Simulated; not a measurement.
# What other settings do to the phonons of CaI2 monolayer (1T), part 2 of 2

Aim: a phonon run on CaI2 monolayer (1T) at the usual settings, then tests of other inputs against it.

DFT PBEsol, scalar-relativistic, plane waves, PAW.

So far, highest frequency on the path or at a solved wavevector (cm⁻¹): step 3 (response at finite wavevector) 225.

**4. Test: Fermi-Dirac smearing 1 eV**

The change under test: Fermi-Dirac smearing 1 eV. Smearing changes how the states near the Fermi level or the gap screen a displacement. Against the base run the input also has a 2×2×1 q mesh, no typed dielectric and Born tensors and a cap on SCF iterations.

File input.yaml:

```yaml
crystal:
  lattice:
    - [4.434668612, 0.0, 0.0]
    - [-2.217334306, 3.8405356754, 0.0]
    - [0.0, 0.0, 30.4]
  atoms:
    - { symbol: Ca, position: [0.0, 0.0, 0.3289473684] }
    - { symbol: I, position: [0.3333333333, 0.6666666667, 0.3868428202] }
    - { symbol: I, position: [0.6666666667, 0.3333333333, 0.2710519166] }
  periodic: [true, true, false]
kpoints:
  mp_grid: { grid: [6, 6, 1] }
hamiltonian:
  xc: pbesol
scf:
  occupations: { method: fermi_dirac, width: 1.0 }
  max_iter: 100
output:
  eigenvalues: true
phonons:
  method: dfpt
  qmesh: [2, 2, 1]
  temperatures: { t_max: 1000, t_step: 50 }
  qpath:
    path:
      - [0.0, 0.0, 0.0]
      - [0.5, 0.0, 0.0]
      - [0.33333333, 0.33333333, 0.0]
      - [0.0, 0.0, 0.0]
    npoints: 10
```

Started as:

```sh
$ dft run input.yaml --threads 8 --pin off --max-ram 14336MiB --backend cpu --events-out ev --progress --plain --runs-dir out
```

Numbers of over 12 decimals in the logs are rounded to 6 here.

The program printed:

```text
Warning: crystal.symmetry: narrowed to the stabiliser of the run's FFT grids — unitary ops 12 → 6. A phonons.method: dfpt run fills in the rows of the dynamical matrix that it does not solve by its symmetry operations, which is exact only for operations that map its FFT grids onto themselves: filled in by any other, the frequencies could depend on the order in which like atoms are typed, or, by more than the grids' own error, on where the crystal sits among the grids' points. Excluded: 6 operations. The run can therefore solve more perturbations, solve them on more k-points, or both, and cost more. [rest of the remark cut]
band count auto-derived: 91 (N_el = 44.0; filled up to band 22; 27 by the electrons, moments and atoms)
Engine: dft, aarch64-unknown-linux-gnu
Pseudopotentials: kind: paw
Pseudopotential: Ca, paw, valence charge 10, recommended cutoff 420 eV (normal), Ca.paw
Pseudopotential: I, paw, valence charge 17, recommended cutoff 420 eV (normal), I.paw
Functional definition: PBEsol
  exchange = pbesol_x
  correlation = pbesol_c
Crystal: 3 atoms, lattice volume = 517.758 Å³
Basis set: ecut = 420 eV, 10199 PW (Γ), exchange–correlation on 60×60×432 points (8 copies of the dense FFT grid, shifted against one another)
Bands: 91, of which v1, the nominal top of the filled ones, is band 22 counted from 1 (21 counted from 0)
Symmetry: 12 space group operations
k-points: 7 of 36 (irreducible under 6 space group operations, time reversal used)
Non-local potential: Ca, projectors of the file, l = 0: 3, l = 1: 2, l = 2: 2
Non-local potential: I, projectors of the file, l = 0: 2, l = 1: 2, l = 2: 2, l = 3: 2
PAW form: soft (Blöchl's): semilocal exchange-correlation on the pseudo side does not see the compensation charge
PAW frozen core: Ca, regenerated for the run's functional, and the local potential with it (the file was generated under x = pbe(κ = 0.804, μ = 0.219515), c = pbe(β = 0.066725))
PAW frozen core: I, regenerated for the run's functional, and the local potential with it (the file was generated under x = pbe(κ = 0.804, μ = 0.219515), c = pbe(β = 0.066725))
PAW one-centre angular grid: Ca, 110 points (default); XC on 64 Gauss nodes
PAW one-centre angular grid: I, 590 points (default); XC on 64 Gauss nodes
Initial density: superposition of atomic densities (neutral atoms: chi_scale 0, normalization atom), corrected by the library's trained network
Initial wavefunctions: pseudopotential atomic-orbital guess
Functional: x = pbesol(κ = 0.804, μ = 0.123457), c = pbesol(β = 0.046)
SCF iter   1: F=—  HF=-16664.327710 eV  |F-HF|=—  |Δ(HF+E_count)|=         —  Δρ=5.22e-3  dr2=4.81e-1  ethr=1.77e-3  ⟨swp⟩=16.1  Hψ=6727  notcnv=0
preconditioner: auto → LDOS  [insulator: Δε(μ)=3.723 eV  Ē_g=17.306 eV  σ=1.000 eV  W_gap=0.73  n_scr=58 (ndim 8)  ℏωp=6.5 eV  f_vac=0.758  D(μ)=1.06/eV (n_scr^D=4)  ε∞_Penn≈1.1  β→1.0]
SCF iter   2: F=—  HF=-16664.219739 eV  |F-HF|=—  |Δ(HF+E_count)|=   1.08e-1  Δρ=1.51e-3  dr2=3.53e-2  ethr=1.09e-3  ⟨swp⟩=1.1  Hψ=737  notcnv=0
SCF iter   3: F=—  HF=-16664.215474 eV  |F-HF|=—  |Δ(HF+E_count)|=   4.26e-3  Δρ=8.45e-4  dr2=9.35e-3  ethr=8.02e-5  ⟨swp⟩=2.7  Hψ=967  notcnv=0
SCF iter   4: F=—  HF=-16664.213842 eV  |F-HF|=—  |Δ(HF+E_count)|=   1.63e-3  Δρ=2.98e-4  dr2=4.20e-4  ethr=2.13e-5  ⟨swp⟩=2.6  Hψ=1010  notcnv=0
SCF iter   5: F=—  HF=-16664.213712 eV  |F-HF|=—  |Δ(HF+E_count)|=   1.31e-4  Δρ=4.48e-5  dr2=1.87e-5  ethr=9.54e-7  ⟨swp⟩=3.0  Hψ=1174  notcnv=0
SCF iter   6: F=—  HF=-16664.213701 eV  |F-HF|=—  |Δ(HF+E_count)|=   1.11e-5  Δρ=9.56e-6  dr2=1.45e-6  ethr=4.24e-8  ⟨swp⟩=4.0  Hψ=1261  notcnv=0
SCF iter   7: F=—  HF=-16664.213842 eV  |F-HF|=—  |Δ(HF+E_count)|=   1.41e-4  Δρ=2.49e-6  dr2=4.12e-8  ethr=3.29e-9  ⟨swp⟩=4.1  Hψ=1107  notcnv=0
SCF iter   8: F=—  HF=-16664.213842 eV  |F-HF|=—  |Δ(HF+E_count)|=   3.33e-8  Δρ=5.10e-7  dr2=1.55e-9  ethr=9.37e-11  ⟨swp⟩=4.1  Hψ=1338  notcnv=0
SCF iter   9: F=—  HF=-16664.213842 eV  |F-HF|=—  |Δ(HF+E_count)|=   7.18e-8  Δρ=1.10e-7  dr2=7.83e-11  ethr=3.52e-12  ⟨swp⟩=5.0  Hψ=1334  notcnv=0
SCF iter  10: F=-16664.213842 eV  HF=-16664.213842 eV  |F-HF|=6.91e-11  |Δ(HF+E_count)|=   9.93e-8  Δρ=2.98e-8  dr2=5.86e-12  ethr=1.00e-12  ⟨swp⟩=24.7  Hψ=5013  notcnv=0
Error: refused after 10 iterations: slab_electrons_in_vacuum = 2.70e-4 (threshold 1.00e-6); electrons that its smearing lays highest leave the slab for the vacuum on both its sides, from a quarter of the vector that does not repeat out to the cut: the least energy of a wave there at their k-point stands 7.2 eV under their level, and 2.70e-4 e/Å² of theirs stand a quarter out or further, so that the energy and levels can hang on that vector's length. Under a cutoff below the recommended one the basis itself can leave a density there or draw electrons out: first raise basis.ecutwfc. Narrow scf.occupations.width, or fill by another scf.occupations.method. [rest of the remark cut]
```

Wall time 4.7 s (8 threads of Arm Neoverse V1, shared host); peak memory 1.4 GiB.

Residual by cycle:

cycle, log10 residual and a bar from the least value:
```
        1       -0.3 ##############################
        2       -1.5 ###########################
        3       -2.0 #########################
        4       -3.4 ######################
        5       -4.7 ##################
        6       -5.8 ###############
        7       -7.4 ###########
        8       -8.8 #######
        9      -10.1 ###
       10      -11.2
```

The run ended with an error.

After 10 cycles the residual stands at 5.9e-12.

The program's message: “refused after 10 iterations: slab_electrons_in_vacuum = 2.70e-4 (threshold 1.00e-6); electrons that its smearing lays highest leave the slab for the vacuum on both its sides, from a quarter of the vec …”

The fault put into the input: a smearing of electronvolts.

**5. Test: first element's mass doubled**

The change under test: first element's mass doubled. Force constants stay, and frequencies scale with the masses. Against the base run the input also has a 2×2×1 q mesh and no typed dielectric and Born tensors.

Edit input.yaml of step 4 so:

```diff
@@ -15,4 +15,3 @@
 scf:
-  occupations: { method: fermi_dirac, width: 1.0 }
-  max_iter: 100
+  occupations: { method: fixed }
 output:
@@ -30 +29,2 @@
     npoints: 10
+  masses: [{ species: Ca, mass: 80.156 }]
```

The program printed:

```text
[...]
Crystal: 3 atoms, lattice volume = 517.758 Å³
Basis set: ecut = 420 eV, 10199 PW (Γ), exchange–correlation on 60×60×432 points (8 copies of the dense FFT grid, shifted against one another)
Bands: 27, of which v1, the nominal top of the filled ones, is band 22 counted from 1 (21 counted from 0)
Symmetry: 12 space group operations
k-points: 7 of 36 (irreducible under 6 space group operations, time reversal used)
[...]
SCF iter   1: F=—  HF=-16663.169146 eV  |F-HF|=—  |Δ(HF+E_count)|=         —  Δρ=1.02e-3  dr2=6.67e-3  ethr=1.77e-3  ⟨swp⟩=10.1  Hψ=1209  notcnv=0  defer=20
[...]
SCF iter   9: F=-16663.168817 eV  HF=-16663.168817 eV  |F-HF|=3.64e-11  |Δ(HF+E_count)|=  1.60e-10  Δρ=1.55e-8  dr2=1.09e-12  ethr=1.00e-12  ⟨swp⟩=32.7  Hψ=2120  notcnv=0
SCF 1 converged in 9 iterations: F = -16663.168817 eV  dr2 = 1.09e-12
[...]
SCF converged after 9 iterations
Free energy (F): -16663.168817 eV
[...]
Internal energy: -16663.168817 eV  (E = F + TS)
E sigma→0 (E₀):  -16663.168817 eV
Fermi energy:    -6.666230 eV
[...]
--- Band table (eV; the first three rows and the last of 7) ---
  k-point 0: bands = [... 18 lower, -7.3488, -7.0937, -6.6662, -6.6662, -2.1659, -2.0480, -2.0480, -1.6720, ... 1 higher]
  k-point 1: bands = [... 18 lower, -7.3769, -7.3035, -6.9438, -6.8457, -2.3472, -1.7596, -1.7119 (-1.7119°), -1.3609, ... 1 higher]
  k-point 2: bands = [... 18 lower, -7.8049, -7.4202, -7.1698, -7.1321, -2.7554, -1.3621, -1.2438, -0.8762, ... 1 higher]
  k-point 6: bands = [... 18 lower, -8.3914, -7.8115, -7.4461, -7.4461, -1.7431, -1.5606, -1.5606, -0.5858, ... 1 higher]
  ° read free of the cell's end (the report's vacuum.weakly_bound_levels)
[...]
ASR residual: 4.698e-5 → 0.000e0 eV/Å²; symmetrization residual: 4.471e-5 eV/Å²
[...]
ASR residual per site (eV/Å²): 4.70e-5 3.26e-5 2.10e-5
  Γ frequencies (cm⁻¹): 0.00 0.00 0.00 67.63 67.63 88.17 118.24 118.24 169.49
--- Phonons (arbitrary-q DFPT): 2 irreducible q on the 2×2×1 mesh ---
[...]
interpolated dispersion: 31 rows × 9 modes
[...]
```

The job ended after 48 s (8 threads; peak memory 1.8 GiB).

This step gave:

```yaml
sum_rule_residual_before_enforcement: 4.70e-5 eV/Å²
lowest_frequency_on_the_path: -1.872 cm⁻¹
highest_frequency_on_the_path_or_at_a_solved_wavevector: 169.5 cm⁻¹
highest_optical_mode_at_the_zone_centre_no_lo_to_term: 169.5 cm⁻¹
lowest_mode_on_the_q_mesh_acoustic_modes_at_gamma_apart: 33.36 cm⁻¹
```

Frequencies (cm⁻¹) solved at each irreducible wavevector; negative means imaginary. Frequencies by wavevector, by row:

| q in reciprocal lattice units | star | mode 1 | mode 2 | mode 3 | mode 4 | mode 5 | mode 6 | mode 7 | mode 8 | mode 9 |
| --- | --- | --- | --- | --- | --- | --- | --- | --- | --- | --- |
| 0 0 0 | 1 | 0 | 0 | 0 | 67.6 | 67.6 | 88.2 | 118.2 | 118.2 | 169.5 |
| 0 -0.5 0 | 3 | 33.4 | 41.1 | 63.5 | 66.1 | 75.2 | 87.7 | 118.5 | 118.9 | 156.2 |

With first element's mass doubled the lowest optical mode at Γ goes from 67.6 to 67.6 cm⁻¹ and the highest from 224.9 to 169.5 cm⁻¹.

**6. Test: a typed displacement of 0.03 Å**

The change under test: a typed displacement of 0.03 Å. A short step drowns in force noise and a long one picks up anharmonic terms. Against the base run the input also has finite displacements, to which this key belongs, in place of linear response, in a 2×2×1 supercell and no typed dielectric and Born tensors.

Edit input.yaml of step 5 so:

```diff
@@ -19,4 +19,4 @@
 phonons:
-  method: dfpt
-  qmesh: [2, 2, 1]
+  method: fd
+  supercell: [2, 2, 1]
   temperatures: { t_max: 1000, t_step: 50 }
@@ -29,2 +29,2 @@
     npoints: 10
-  masses: [{ species: Ca, mass: 80.156 }]
+  amplitude: 0.03
```

The program printed:

```text
[...]
Crystal: 12 atoms, lattice volume = 2071.031 Å³
Basis set: ecut = 420 eV, 40499 PW (Γ), exchange–correlation on 120×120×432 points (8 copies of the dense FFT grid, shifted against one another)
Bands: 106, of which v1, the nominal top of the filled ones, is band 88 counted from 1 (87 counted from 0)
Symmetry: 48 space group operations
k-points: 3 of 9
[...]
SCF iter   1: F=—  HF=-66652.675266 eV  |F-HF|=—  |Δ(HF+E_count)|=         —  Δρ=1.46e-7  dr2=3.96e-10  ethr=5.68e-12  ⟨swp⟩=3.0  Hψ=800  notcnv=0
[...]
SCF iter   2: F=-66652.675266 eV  HF=-66652.675266 eV  |F-HF|=5.97e-10  |Δ(HF+E_count)|=   1.19e-9  Δρ=6.92e-8  dr2=7.05e-11  ethr=1.00e-12  ⟨swp⟩=6.0  Hψ=1094  notcnv=0
SCF 1 converged in 2 iterations: F = -66652.675266 eV  dr2 = 7.05e-11
[...]
Symmetry: 2 space group operations
k-points: 4 of 9 (time reversal used)
iter 1 solved again at ethr=2.42e-7 eV; its pass at ethr=3.10e-3 eV (dr2=4.26e-4 eV) is discarded
SCF iter   1: F=—  HF=-66652.673954 eV  |F-HF|=—  |Δ(HF+E_count)|=         —  Δρ=1.42e-4  dr2=9.25e-4  ethr=2.42e-7  ⟨swp⟩=5.0  Hψ=2037  notcnv=0  defer=61
eigensolver tolerance schedule calibrated: the retry pair's looser diagonalisation under-reported the residual by θ = 0.54 (0.13/decade); ethr = c·dr2/N_el runs at the constant in force after the calibration composes with the one it found (an armed cap, an earlier calibration), c = 5.8e-2
[...]
SCF iter   2: F=—  HF=-66652.673754 eV  |F-HF|=—  |Δ(HF+E_count)|=   2.00e-4  Δρ=7.03e-5  dr2=1.21e-4  ethr=2.42e-7  ⟨swp⟩=3.0  Hψ=686  notcnv=0  defer=62
[...]
SCF iter   9: F=-66652.674133 eV  HF=-66652.674133 eV  |F-HF|=3.64e-10  |Δ(HF+E_count)|=   1.76e-9  Δρ=2.44e-8  dr2=1.47e-11  ethr=1.00e-12  ⟨swp⟩=6.0  Hψ=1524  notcnv=0
SCF 2 converged in 9 iterations: F = -66652.674133 eV  dr2 = 1.47e-11
[...]
SCF iter   7: F=-66652.674059 eV  HF=-66652.674059 eV  |F-HF|=1.60e-10  |Δ(HF+E_count)|=  2.47e-10  Δρ=1.52e-8  dr2=4.31e-12  ethr=1.00e-12  ⟨swp⟩=5.0  Hψ=1364  notcnv=0
SCF 3 converged in 7 iterations: F = -66652.674059 eV  dr2 = 4.31e-12
[...]
SCF iter   9: F=-66652.673371 eV  HF=-66652.673371 eV  |F-HF|=1.46e-10  |Δ(HF+E_count)|=  2.18e-10  Δρ=3.13e-8  dr2=3.38e-11  ethr=1.00e-12  ⟨swp⟩=6.2  Hψ=1588  notcnv=0
SCF 4 converged in 9 iterations: F = -66652.673371 eV  dr2 = 3.38e-11
[...]
SCF iter   6: F=-66652.673371 eV  HF=-66652.673371 eV  |F-HF|=2.91e-10  |Δ(HF+E_count)|=  8.59e-10  Δρ=4.11e-8  dr2=3.38e-11  ethr=1.00e-12  ⟨swp⟩=7.0  Hψ=1574  notcnv=0
SCF 5 converged in 6 iterations: F = -66652.673371 eV  dr2 = 3.38e-11
[...]
SCF converged after 2 iterations
Free energy (F): -66652.675266 eV
[...]
Internal energy: -66652.675266 eV  (E = F + TS)
E sigma→0 (E₀):  -66652.675266 eV
Fermi energy:    -6.666233 eV
[...]
--- Forces (eV/Å), atoms counted from 1 ---
  atom   1  Ca    -0.00000000    -0.00000000    -0.00000000
  atom   2  I      0.00000000    -0.00000000     0.00004730
  atom   3  I      0.00000000     0.00000000    -0.00004730
  atom   4  Ca    -0.00000000     0.00000000     0.00000000
  atom   5  I      0.00000000    -0.00000000     0.00004730
  atom   6  I      0.00000000     0.00000000    -0.00004730
  atom   7  Ca    -0.00000000     0.00000000    -0.00000000
  atom   8  I      0.00000000    -0.00000000     0.00004730
  atom   9  I      0.00000000     0.00000000    -0.00004730
  atom  10  Ca     0.00000000     0.00000000    -0.00000000
  atom  11  I      0.00000000    -0.00000000     0.00004730
  atom  12  I     -0.00000000     0.00000000    -0.00004730
  max |Σ_I F_I| component: 7.23e-19 eV/Å
--- Band table (eV) ---
  k-point 0: bands = [... 84 lower, -7.3488, -7.0937, -6.6662, -6.6662, -2.9189, -2.9189, -2.9189, -2.1659, ... 14 higher]
  k-point 1: bands = [... 84 lower, -7.1698, -7.1321, -6.9438, -6.8457, -2.7554, -2.4110, -2.4110, -2.3472, ... 14 higher]
  k-point 2: bands = [... 84 lower, -7.1897, -7.0311, -7.0311, -7.0311, -2.1899, -2.1899, -2.1899, -2.0505, ... 14 higher]
  ° read free of the cell's end (the report's vacuum.weakly_bound_levels)
--- Phonons: 4 displaced members + reference (amplitude 0.03 Å, Σ member SCF iterations 31) ---
  symmetry images taken by strict's conditions (phonons.symmetry_images: auto; settled by no image being taken that strict refuses)
  ASR residual: 3.897e-4 → 0.000e0 eV/Å²; symmetrization residual: 7.955e-5 eV/Å²
  largest component of a force at the reference: 4.7e-5 eV/Å
  ASR residual per site (eV/Å²): 3.90e-4 2.20e-4 2.20e-4
  Γ frequencies (cm⁻¹): 0.00 0.00 0.00 67.69 67.69 88.22 157.08 157.08 225.00
[...]
```

Elapsed: 49 s, on 8 threads; peak memory 4 GiB; 6.3 min of CPU time.

This step gave:

```
atoms in the supercell                                  : 12
sum-rule residual before enforcement                    : 3.90e-4 eV/Å²
lowest frequency on the path                            : -1.988 cm⁻¹
highest frequency on the path or at a solved wavevector : 225 cm⁻¹
highest optical mode at the zone centre (no LO-TO term) : 225 cm⁻¹
lowest optical zone-centre mode                         : 67.69 cm⁻¹
```

Without the LO-TO term. Patterns of degenerate modes are one choice out of their space. Modes at Γ, with each element's share of the kinetic energy:

| mode | frequency (cm⁻¹) | symmetry | Ca % | I % |
| --- | --- | --- | --- | --- |
| 1 | 0.0 | acoustic | 14 | 86 |
| 2 | 0.0 | acoustic | 14 | 86 |
| 3 | 0.0 | acoustic | 14 | 86 |
| 4 | 67.7 | Eg | 0 | 100 |
| 5 | 67.7 | Eg | 0 | 100 |
| 6 | 88.2 | A1g | 0 | 100 |
| 7 | 157.1 | Eu | 86 | 14 |
| 8 | 157.1 | Eu | 86 | 14 |
| 9 | 225.0 | A2u | 86 | 14 |

With finite displacements and a typed displacement of 0.03 Å in place of linear response, the modes at Γ move by up to 0.2 cm⁻¹.

**7. Outcome**

```
highest optical mode at the zone centre (no LO-TO term), base                           : 225 cm⁻¹
lowest optical zone-centre mode, base                                                   : 67.6 cm⁻¹
highest optical mode at the zone centre (no LO-TO term), first element's mass doubled   : 169 cm⁻¹
lowest optical zone-centre mode, first element's mass doubled                           : 67.6 cm⁻¹
highest optical mode at the zone centre (no LO-TO term), a typed displacement of 0.03 Å : 225 cm⁻¹
lowest optical zone-centre mode, a typed displacement of 0.03 Å                         : 67.7 cm⁻¹
```

With Fermi-Dirac smearing 1 eV the run ended with an error: a smearing of electronvolts. With first element's mass doubled the lowest optical mode at Γ goes from 67.6 to 67.6 cm⁻¹ and the highest from 224.9 to 169.5 cm⁻¹. With finite displacements and a typed displacement of 0.03 Å in place of linear response, the modes at Γ move by up to 0.2 cm⁻¹. In a sheet or slab the interpolated bending branch near Γ is rough, since the rotational sum rule isn't imposed. Dielectric tensors refer to the cell with its vacuum. Spin-orbit coupling is left out, which can matter for the heavy elements here. The starting cell was built on a prototype and not taken from a measurement. These are harmonic frequencies at zero temperature: anharmonic shifts, linewidths and thermal expansion are left out.

[Logs are printed without paths, hosts, clocks, repeated set-up lines and the standing remarks that a program may print on its own settings, such as how far it seeks lower states.]

[Hosts, paths, dates, database ids (printed as entryN), source tags and the programs' standing remarks are cut or masked in the printed files.]
